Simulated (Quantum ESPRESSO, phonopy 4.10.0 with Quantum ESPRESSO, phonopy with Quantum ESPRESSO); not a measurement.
## WSe2: heat capacity C_V against temperature, fitted and tested on a withheld row

System: WSe2, 1 W and 2 Se in the cell. Cell as run: a = 3.242, b = 3.242, c = 18.360 Å, angles 90.0, 90.0, 120.0°, 3 atoms.

Method: DFT PBEsol+D3(BJ), plane waves, GBRV ultrasoft pseudopotentials (phonopy 4.10.0 with Quantum ESPRESSO 7.5). Settings shared by all rows: X PBEsol+D3(BJ), P GBRV ultrasoft, cutoff 40 Ry, smearing width 0.002 Ry, 3×3×1 k-mesh, own relaxed cell on, 3×3×1 supercell, displacement 0.02 Å, n displaced cells 5. Values taken over the cell's volume include its vacuum. These are harmonic frequencies at zero temperature: anharmonic shifts and linewidths and thermal expansion are left out. Spin-orbit coupling is left out, which can matter for the heavy elements here. The sheet is repeated along c with vacuum between and no cut of the Coulomb interaction; the bending branch near Γ is rough.

Harmonic thermodynamic functions per atom, summed by phonopy over a mesh off the zone centre; melting is ignored.

Results; the value marked ? is withheld:

```tsv
temperature (K)	heat capacity C_V (J/mol-atom/K)
0	0.00
50	5.44
100	13.88
200	21.04
300	23.08
400	23.86
500	24.24
600	24.45
700	24.58
800	24.67
900	24.72
1000	?
```

**Question.** Choose a law, fit it, and give the withheld heat capacity C_V (temperature = 1000 K).

**Law.** At high temperature the harmonic heat capacity approaches 3R as C_V = 3R (1 − Θ²/20T² + b/T⁴), a parabola in 1/T², with Θ the second-moment Debye temperature. Only rows above 0.85 × 3R are used. In symbols, C_V = c0 + c1 w + c2 w², w = 10⁴/T², with heat capacity C_V in J/mol-atom/K.

**Fit.** Least squares on 7 rows gives c0 = 24.945, c1 = -18.1042 and c2 = 11.8699.

```tsv
temperature (K)	w	computed	fit	computed − fit
300	0.11111	23.08	23.080	0.000
400	0.0625	23.86	23.860	0.000
500	0.04	24.24	24.240	0.000
600	0.027778	24.45	24.451	-0.001
700	0.020408	24.58	24.580	0.000
800	0.015625	24.67	24.665	0.005
900	0.012346	24.72	24.723	-0.003
```

The intercept, 24.95, stands against 3R = 24.94 J/(mol K). From the linear term, Θ = √(−20 × 10⁴ c1 / c0) = 381 K.

**Prediction.** At temperature = 1000 K, w = 0.01, so the law predicts 24.765 J/mol-atom/K. The computed value is 24.76 J/mol-atom/K, within one unit of its last digit of the prediction. The row lies beyond the fitted rows, so this is an extrapolation. The miss is of the size of the rounding of the printed values.

Measured cost: 84 min on 4 threads of Arm Neoverse N1, shared host (Quantum ESPRESSO, forces on displaced supercells, PBEsol+D3(BJ), WSe2, 3 atoms in the unit cell, k-mesh 3×3×1, supercell 3×3×1).

[Host names and launcher messages were left out of these logs when they were recorded.]

[Logs are printed without paths, hosts, clocks, repeated set-up lines and the standing remarks that a program may print on its own settings, such as how far it seeks lower states.]

[Hosts, paths, dates, database ids (printed as entryN), source tags and the programs' standing remarks are cut or masked in the printed files.]
